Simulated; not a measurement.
# 1T-NiO2 monolayer in a perpendicular field, part 2 of 2

Aim: how the 1T-NiO2 monolayer screens a field along its normal, and what the field does to its bands. A positive field points along +c.

Plane-wave DFT, PBE-D3(BJ), built-in PAW (set soft_1); PAW set soft_1.

So far. Step 2 (Relaxation): The lattice constant a goes from 2.590 to 2.811 Å.

## (3) Single point, field 0

A sawtooth potential applies the field, turning back in the middle of the vacuum. With the dipole correction the typed value is the field outside the slab. The induced dipole is small, so the SCF threshold is tight.

The cell differs from the one that the last finished run ended in (c 34.990 → 19.891 Å).

Contents of input.yaml:

```yaml
crystal:
  lattice:
    - [2.8107968673, 0.0, 0.0]
    - [-1.4053984337, 2.434221492, 0.0]
    - [0.0, 0.0, 19.8914882093]
  atoms:
    - { symbol: O, position: [0.6666666667, 0.3333333333, 0.4524548342] }
    - { symbol: Ni, position: [0.0, 0.0, 0.5] }
    - { symbol: O, position: [0.3333333333, 0.6666666667, 0.5475451658] }
kpoints:
  mp_grid: { grid: [18, 18, 1] }
  band_path:
    path: [[0, 0, 0], [0.5, 0, 0], [0.33333333, 0.33333333, 0], [0, 0, 0]]
    npoints: 16
hamiltonian:
  xc: pbe
  dispersion: d3bj
  pseudopotentials: { kind: paw, paw: { folder: soft_1 } }
scf:
  occupations: { method: fermi_dirac, width: 0.02585 }
  convergence: { dr2_threshold: 1.0e-10 }
efield:
  axis: 3
  dipole_correction: true
  ramp_position: 0.97
  ramp_width: 0.06
  amplitude: 0
output:
  dos: { projected: true, e_range: [-6, 5] }
  write_potential: true
  write_density: true
  volumetric_format: npy
  elf: true
```

The run is started by

```console
$ dft run input.yaml --threads 2 --pin off --max-ram 3072MiB --backend cpu --events-out ev --progress --plain --runs-dir out
```

Numbers of over 12 decimals in the logs are rounded to 6 here.

The program printed:

```text
[...]
Crystal: 3 atoms, lattice volume = 136.100 Å³
Basis set: ecut = 420 eV, 2707 PW (Γ)
Bands: 19, of which v1, the nominal top of the filled ones, is band 15 counted from 1 (14 counted from 0)
Symmetry: 6 space group operations
k-points: 37 of 324 (time reversal used)
[...]
SCF iter   1: F=—  HF=-6973.554381 eV  |F-HF|=—  |Δ(HF+E_count)|=         —  Δρ=1.09e-1  dr2=1.17e1  ethr=3.10e-3  p=0.000 e·Å  D=1.04e-13 V/Å  ΔV_dip=-0.00 eV  dr2_dipole=2.75e-9  V_vac-E_F(+/−)=8.01/8.01 eV  ⟨swp⟩=7.6  Hψ=3957  notcnv=0
efield: sawtooth ramp at fractional position 0.9700 (set: `efield.ramp_position`, or a place that a band, a saddle search or an elastic batch's reference lends), width 0.0600; the density the first Hamiltonian is built on has a dipole p = 0.000 e·Å; the dipole correction subtracts the counter field D = 1.04e-13 V/Å, which shifts the + side's vacuum level by -0.00 eV against the − side's; the planar-averaged density in the ramp window peaks in size at 8.5e-6 e/Å³
[...]
SCF iter   2: F=—  HF=-6983.508198 eV  |F-HF|=—  |Δ(HF+E_count)|=    9.95e0  Δρ=2.76e-1  dr2=7.56e1  ethr=3.10e-3  p=-0.000 e·Å  D=-4.27e-5 V/Å  ΔV_dip=0.00 eV  dr2_dipole=5.95e-7  V_vac-E_F(+/−)=8.70/8.70 eV  ⟨swp⟩=4.4  Hψ=2450  notcnv=0  recentre
[...]
SCF iter  15: F=-6972.074096 eV  HF=-6972.074096 eV  |F-HF|=2.46e-11  |Δ(HF+E_count)|=  7.19e-11  Δρ=1.13e-7  dr2=1.10e-11  ethr=1.00e-12  p=-0.000 e·Å  D=-6.18e-8 V/Å  ΔV_dip=0.00 eV  dr2_dipole=1.02e-14  V_vac-E_F(+/−)=7.44/7.44 eV  ⟨swp⟩=3.7  Hψ=2019  notcnv=0
SCF 1 converged in 15 iterations: F = -6972.074096 eV  dr2 = 1.10e-11
[...]
NSCF: frozen V_eff on 49 k-points
efield: sawtooth ramp at fractional position 0.9700 (kept from the solve that this one continues, or follows in the run), width 0.0600; the density the first Hamiltonian is built on has a dipole p = -0.000 e·Å; the dipole correction subtracts the counter field D = -6.18e-8 V/Å, which shifts the + side's vacuum level by +0.00 eV against the − side's; the planar-averaged density in the ramp window peaks in size at 1.3e-5 e/Å³
WARN: The output density's exchange-correlation potential varies sharply where the density is thin. Do not read a vacuum level from v_tot or v_xc, or from such a field of the output density. On a cell that repeats whose density bears no net charge and no dipole along the vacuum's axis use v_es (v_loc + v_h of the components); under efield.dipole_correction with no amplitude use v_es + v_field, which holds any externa [...]
SCF converged after 15 iterations
Free energy (F): -6972.074096 eV
[...]
Internal energy: -6972.074096 eV  (E = F + TS)
E sigma→0 (E₀):  -6972.074096 eV
Fermi energy:    -3.963664 eV
Dipole field:    D = -0.000000 V/Å  (p = -0.000000 e·Å, saw-weighted, corrected)
Work function:   Φ+ = 7.4418 eV   Φ− = 7.4418 eV
Levels:          The Fermi level and band energies are counted from a zero that moves with the ramp; work functions are not
[...]
--- Band table (eV; the first three rows and the last of 37) ---
  k-point 0: bands = [... 11 lower, -5.8279, -5.5232, -5.5232, -4.7167, -2.2153, -2.2153, 2.6501, 3.1561]
  k-point 1: bands = [... 11 lower, -5.7538, -5.6010, -5.4554, -4.6781, -2.3209, -2.2394, 2.7533, 3.2309]
  k-point 2: bands = [... 11 lower, -5.7545, -5.5449, -5.3248, -4.6320, -2.6040, -2.3013, 3.0465, 3.4526]
  k-point 36: bands = [... 11 lower, -7.2346, -6.2447, -5.2375, -5.2375, -2.9618, -2.9618, 9.8435, 9.8580]
```

Run time: 11 s. Hardware: 2 threads of Arm Neoverse V2, shared host; peak memory 0.4 GiB.

This step gave:

- gap on the k-mesh: 1.315 eV
- dipole along the normal: -1.70e-7 e·Å
- gap along the path: 1.315 eV
- smallest direct gap along the path: 1.518 eV
- ionisation energy, upper face: 8.107 eV
- electron affinity, upper face: 6.792 eV
- gap, the smaller of path and mesh: 1.315 eV

Running mean over a fixed 2.5 Å (it still follows the layers) of the planar mean; the ramp of the sawtooth is left out. Table of electron's electrostatic potential energy less the Fermi level by z:

z (Å), electron's electrostatic potential energy less the Fermi level (eV) and a bar from the least value:
```
      3.0       7.44 ##############################
      3.5       7.44 ##############################
      4.0       7.44 ##############################
      4.5       7.44 ##############################
      5.0       7.44 ##############################
      5.5       7.44 ##############################
      6.0       7.44 ##############################
      6.5       7.41 ##############################
      7.0       7.25 ##############################
      7.5       6.06 ###########################
      8.0       3.18 ######################
      8.5      -0.23 ###############
      9.0      -3.18 #########
      9.5      -6.50 ###
     10.0      -7.88 
     10.5      -5.84 ####
     11.0      -2.52 ##########
     11.5       0.43 ################
     12.0       3.91 #######################
     12.5       6.48 ############################
     13.0       7.31 ##############################
     13.5       7.42 ##############################
     14.0       7.44 ##############################
     14.5       7.44 ##############################
     15.0       7.44 ##############################
     15.5       7.44 ##############################
     16.0       7.44 ##############################
     16.5       7.44 ##############################
     17.0       7.44 ##############################
```

The density of states has structure finer than the step of the table below, so its rows give means over 0.25 eV, whole bins alone (the curve runs from -6 to 2.63 eV). Peaks (eV: height): -4.180: 9.31, -1.970: 9.60, -1.400: 6.05, -0.900: 6.20, 1.000: 13.7, 1.060: 10.3, 1.530: 6.11.

Table of density of states by energy, zero at the Fermi level of the run, which the smearing sets inside the gap; means over each step:

```
energy (eV)  density of states (states/eV a cell)
      -5.75                                  3.60
      -5.50                                  3.80
      -5.25                                  3.03
      -5.00                                  2.96
      -4.75                                  1.04
      -4.50                                 0.945
      -4.25                                  5.53
      -4.00                                  3.37
      -3.75                                  1.90
      -3.50                                  2.27
      -3.25                                  1.29
      -3.00                                  1.14
      -2.75                                  1.33
      -2.50                                  1.59
      -2.25                                  2.70
      -2.00                                  6.52
      -1.75                                  3.96
      -1.50                                  4.98
      -1.25                                  4.70
      -1.00                                  4.19
      -0.75                                  1.83
      -0.50                                     0
      -0.25                                     0
       0.00                                     0
       0.25                                     0
       0.50                                     0
       0.75                                  2.55
       1.00                                  6.15
       1.25                                  2.65
       1.50                                  4.03
       1.75                                 0.586
       2.00                                     0
```

Projected DOS per atom over height of the atomic layer and energy from the Fermi level. Layers: O Ni O from below.

Ten even steps from '_' (0.00 states/eV) to '@' (3.56 states/eV), each cell a mean:
```
______
______
..::..
::--::
--++--
______
______
______
__::__
--++--
--++--
::@@::
..==..
......
__..__
..::..
::--::
--++--
______
::::::
::--::
::==::
```
Columns: height of the atomic layer (Å) from 9 to 10.9; rows upwards: energy from the Fermi level (eV) from -5.96 to 2.59.

Electronic bands along the path, in eV, zero at the Fermi level of the run, which the smearing sets inside the gap:

```
  point  band 12  band 13  band 14  band 15  band 16  band 17  band 18  band 19
      Γ    -1.86    -1.56    -1.56    -0.75     1.75     1.75     6.61     7.12
halfway    -1.96    -1.32    -1.28    -0.88     0.65     1.53     8.37     8.58
      M    -2.29    -2.23    -2.13    -1.54     1.09     1.64    11.63    12.24
halfway    -2.79    -2.16    -1.70    -1.22     1.07     1.24    12.50    12.93
      K    -3.27    -2.28    -1.27    -1.27     1.00     1.00    13.81    13.82
halfway    -1.96    -1.67    -1.05    -0.91     0.82     1.19     8.92     9.06
      Γ    -1.86    -1.56    -1.56    -0.75     1.75     1.75     6.61     7.12
```

ELF in the ca plane at fractional y = 0.000, with atoms of Ni within 0.2 Å of it. It is the smooth field of the valence electrons, not physical close to the nuclei.

Ten even steps from '0' (0.00) to '9' (0.93), each cell a mean:
```
00000000000000000000014883100000000000000000
00000000000000000001211321111000000000000000
00000000000000000023542113553100000000000000
00000000000000000135664114665210000000000000
00000000000000000124663114664200000000000000
00000000000000000012331112332000000000000000
00000000000000000000112552110000000000000000
00000000000000000000025994100000000000000000
```
Columns run along c (16.0 Å, from fractional 0.07 to 0.88 of the cell), rows up along a (2.8 Å). Atoms in or near the plane, at fractional coordinates: Ni at (0.50, 0.00).

Valence density in the ca plane at fractional y = 0.000, with atoms of Ni within 0.2 Å of it. It is the smooth field of the valence electrons, not physical close to the nuclei.

Ten steps, logarithmic in the rise over the least value, from '0' (0 e/Å³) to '9' (42 e/Å³), each cell a mean:
```
00000000000000000000015885100000000000000000
00000000000000000000012442100000000000000000
00000000000000000000111111110000000000000000
00000000000000000000111111110000000000000000
00000000000000000000111111110000000000000000
00000000000000000000012321100000000000000000
00000000000000000000014763100000000000000000
00000000000000000000026996100000000000000000
```
Columns run along c (16.0 Å, from fractional 0.07 to 0.88 of the cell), rows up along a (2.8 Å). Atoms in or near the plane, at fractional coordinates: Ni at (0.50, 0.00).

Electrostatic potential energy in the ca plane at fractional y = 0.000, with atoms of Ni within 0.2 Å of it. With pseudopotentials it is smooth inside the atoms' cores, unlike the true potential.

Values in eV, 5 rows by 16 columns, each cell a mean:
```
  3   3   3   3   3   3   3  -5 -16 -14   2   3   3   3   3   3
  3   3   3   3   3   3   3  -1 -12  -5   2   3   3   3   3   3
  3   3   3   3   3   3   3  -1  -4  -3   2   3   3   3   3   3
  3   3   3   3   3   3   3  -2 -18  -8   2   3   3   3   3   3
  3   3   3   3   3   3   3  -6 -10 -14   2   3   3   3   3   3
```
Columns run along c (16.0 Å, from fractional 0.07 to 0.88 of the cell; values clipped at the 3rd and 97th percentile), rows up along a (2.8 Å). Atoms in or near the plane, at fractional coordinates: Ni at (0.50, 0.00).

The gap is 1.31 eV, with the valence edge 8.11 eV and the conduction edge 6.79 eV under the upper vacuum level.

## (4) Atoms held, field 0.1 V/Å

input.yaml: that of step 3 with these lines changed.

```diff
@@ -24,7 +24,6 @@
   dipole_correction: true
-  ramp_position: 0.97
-  ramp_width: 0.06
-  amplitude: 0
+  ramp_position: 0.9176
+  ramp_width: 0.1649
+  amplitude: 0.1
 output:
-  dos: { projected: true, e_range: [-6, 5] }
   write_potential: true
@@ -32,2 +31 @@
   volumetric_format: npy
-  elf: true
```

The program printed:

```text
[...]
Crystal: 3 atoms, lattice volume = 136.100 Å³
Basis set: ecut = 420 eV, 2707 PW (Γ)
Bands: 19, of which v1, the nominal top of the filled ones, is band 15 counted from 1 (14 counted from 0)
Symmetry: 6 space group operations
k-points: 37 of 324 (time reversal used)
[...]
--- Band table (eV; the first three rows and the last of 37) ---
  k-point 0: bands = [... 11 lower, -5.8283, -5.5235, -5.5235, -4.7170, -2.2156, -2.2156, 2.5759, 3.1491]
  k-point 1: bands = [... 11 lower, -5.7542, -5.6013, -5.4557, -4.6783, -2.3212, -2.2398, 2.6732, 3.2343]
  k-point 2: bands = [... 11 lower, -5.7549, -5.5453, -5.3251, -4.6323, -2.6043, -2.3016, 2.9497, 3.4846]
  k-point 36: bands = [... 11 lower, -7.2349, -6.2450, -5.2404, -5.2353, -2.9626, -2.9617, 9.7865, 9.9051]
[key lines of the parts left out:]
SCF converged after 15 iterations
Free energy (F): -6972.074674 eV
Fermi energy:    -3.963956 eV
Dipole field:    D = 0.015357 V/Å  (p = 0.011551 e·Å, saw-weighted, corrected)
```

Run time: 11 s. Hardware: 2 threads; peak memory 0.37 GiB.

The dipole is 0.0116 e·Å, and the gap 1.315 eV.

## (5) Single point, field -0.1 V/Å

input.yaml: that of step 4 with these lines changed.

```diff
@@ -26,3 +26,3 @@
   ramp_width: 0.1649
-  amplitude: 0.1
+  amplitude: -0.1
 output:
```

The program printed:

```text
[...]
Crystal: 3 atoms, lattice volume = 136.100 Å³
Basis set: ecut = 420 eV, 2707 PW (Γ)
Bands: 19, of which v1, the nominal top of the filled ones, is band 15 counted from 1 (14 counted from 0)
Symmetry: 6 space group operations
k-points: 37 of 324 (time reversal used)
[...]
--- Band table (eV; the first three rows and the last of 37) ---
  k-point 0: bands = [... 11 lower, -5.8281, -5.5233, -5.5233, -4.7168, -2.2155, -2.2155, 2.5760, 3.1492]
  k-point 1: bands = [... 11 lower, -5.7540, -5.6012, -5.4556, -4.6782, -2.3210, -2.2396, 2.6733, 3.2344]
  k-point 2: bands = [... 11 lower, -5.7547, -5.5451, -5.3249, -4.6321, -2.6041, -2.3015, 2.9498, 3.4847]
  k-point 36: bands = [... 11 lower, -7.2348, -6.2448, -5.2402, -5.2351, -2.9624, -2.9616, 9.7867, 9.9053]
[key lines of the parts left out:]
SCF converged after 15 iterations
Free energy (F): -6972.074674 eV
Fermi energy:    -3.963788 eV
Dipole field:    D = -0.015357 V/Å  (p = -0.011551 e·Å, saw-weighted, corrected)
```

Wall time 11 s (2 threads); peak memory 0.37 GiB.

The dipole is -0.0116 e·Å, and the gap 1.315 eV.

## (6) Response, atoms held

This step: plane-wave DFT, PBE-D3(BJ), built-in PAW (set soft_1); response to a field along the normal, atoms held; PAW set soft_1.

The dipoles give the slope, and the difference of two potentials shows where the field is screened.

Numbers from this step:

```yaml
equivalent_conductor_thickness_p_eps_0ae: 3.055 Å
distance_between_the_outer_atoms: 1.891 Å
```

Table of dipole of the cell by applied field:

```
applied field (V/Å)  dipole of the cell (e·Å)
            -0.1000                   -0.0116
             0.0000                   -1.7e-7
             0.1000                    0.0116
```

Local field over the applied field, running mean. From the potentials at -0.1 and 0.1 V/Å; running mean over 2.5 Å. The local field over applied field by z:

```
z (Å)  local field over applied field
  4.5                           1.000
  5.0                           0.999
  5.5                           0.998
  6.0                           0.993
  6.5                           0.976
  7.0                           0.926
  7.5                           0.817
  8.0                           0.659
  8.5                           0.473
  9.0                           0.293
  9.5                           0.157
 10.0                           0.116
 10.5                           0.180
 11.0                           0.331
 11.5                           0.514
 12.0                           0.696
 12.5                           0.846
 13.0                           0.942
 13.5                           0.982
 14.0                           0.995
 14.5                           0.999
 15.0                           1.000
 15.5                           1.000
```

Electrons, planar mean, per unit field. The induced electron density by z:

```
z (Å)  induced electron density (e/Å³ per V/Å)
 4.13                                   1.4e-7
 4.57                                   5.3e-7
 4.86                                   1.1e-6
 5.30                                   3.8e-6
 5.75                                   1.3e-5
 6.19                                   4.2e-5
 6.48                                   8.8e-5
 6.93                                   2.7e-4
 7.37                                   7.5e-4
 7.81                                  0.00192
 8.10                                  0.00315
 8.55                                  0.00358
 8.99                                  0.00217
 9.28                                  0.00199
 9.72                                   1.5e-4
10.17                                  -1.5e-4
10.61                                 -0.00199
10.90                                 -0.00217
11.35                                 -0.00358
11.79                                 -0.00315
12.08                                 -0.00192
12.52                                  -7.5e-4
12.97                                  -2.7e-4
13.41                                  -8.8e-5
13.70                                  -4.2e-5
14.15                                  -1.3e-5
14.59                                  -3.8e-6
15.03                                  -1.1e-6
15.32                                  -5.3e-7
15.77                                  -1.4e-7
```

The smaller of the gaps on the path and on the k-mesh, counted as 0 under 0.03 eV. The gap stays at 1.31 eV for applied field from -0.1 to 0.1 V/Å.

By hand: between -0.1 and 0.1 V/Å the dipole changes by 0.02310 e·Å, a slope of 0.1155 e·Å²/V. A perfect conductor of thickness t has p = ε₀AEt, so t = 180.95 × 0.1155 / 6.842 = 3.05 Å (e/ε₀ = 180.95 V·Å, A in Å²).

The induced dipole is that of a conductor 3.05 Å thick.

## (7) Outcome

| Quantity | Value |
| --- | --- |
| gap without field | 1.31 eV |
| ionisation energy, upper face | 8.11 eV |
| electron affinity, upper face | 6.79 eV |
| equivalent conductor thickness, atoms held | 3.05 Å |

In words: The induced dipole equals that of a perfect conductor 3.05 Å thick, while the outer atoms lie 1.89 Å apart; an out-of-plane ε follows only once a thickness t is chosen, by 1 − 1/ε = 3.05 Å / t. The gap stays within 0.01 eV of 1.31 eV over the fields run, up to 0.1 V/Å in size. Semilocal functionals give gaps that are too small, and excitons are not included. The main runs have no spin polarisation; a magnetic state could lie lower and would change these results.

[Logs are printed without paths, hosts, clocks, repeated set-up lines and the standing remarks that a program may print on its own settings, such as how far it seeks lower states.]

[Hosts, paths, dates, database ids (printed as entryN), source tags and the programs' standing remarks are cut or masked in the printed files.]

[Maps of the electrostatic potential energy from the program leave out the sawtooth potential of an applied field or a dipole correction, so their vacuum need not be flat; planar profiles and work functions include it.]

[The density of states shown here was stored with 400 of the rows of the run's finer table, so its peaks can read low, often by over a quarter, or be missed, and its means over a window can be off by a tenth or more.]
